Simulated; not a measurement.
Computed results, one entry a study.

A hypothetical structure for Sm3GaB. Symmetry: Pm-3m, No. 221, cubic system. Conventional cell: a = 5.038 Å, b = 5.038 Å, c = 5.038 Å, α = 90.00°, β = 90.00°, γ = 90.00°. Nearest to Sm lie 2 B at 2.52 Å and 4 Ga at 3.56 Å and 8 Sm at 3.56 Å. Ga has 12 Sm at 3.56 Å nearest. Nearest to B lie 6 Sm at 2.52 Å. Farther neighbours are not listed. The calculation used DFT, PBEsol, plane-wave PAW, default files, scalar-relativistic, ferromagnetic start, cell and ions relaxed at zero pressure (and 1 further level or step), with cutoff 420 eV, 6×6×6 k-mesh, Fermi-Dirac occupations, smearing width 0.05 eV, collinear spin, starting moments 5 5 5 0 0 μB in one of its runs. The space group, relaxed is Pm-3m and the conventional cell is a = 5.038, b = 5.038, c = 5.038 Å; α = 90.0°, β = 90.0°, γ = 90.0°. The volume per atom is 25.57 Å³ (guess 25.35) and the total moment is 18.19 μB in the cell of 5 atoms. It took 2 runs, 31 s in all on 4 threads of Intel Xeon Platinum 8488C (Sapphire Rapids), shared host (the runs of this entry). Sm3GaB relaxes to Pm-3m with a = 5.038, b = 5.038 and c = 5.038 Å. The guessed volume was near the relaxed one. In doubt: a part-filled 4f shell, where there is one, can sit in one of many states, so energies may not be the lowest and differences between runs may mislead; derivatives with an open 4f shell can jump between states, which bears on forces and vibrations. The run is spin-polarised, with a total moment of 18.19 μB a cell (absolute 18.19). The program's warnings: given moment on shells. The f shell may be open and has no Hubbard U, so its place in energy and the volume are uncertain. Bands cross the Fermi level, so it is a metal or semimetal at this level. Spin-orbit coupling is left out, which can matter for elements this heavy.

[Hosts, paths, dates, database ids (printed as entryN), source tags and the programs' standing remarks are cut or masked in the printed files.]
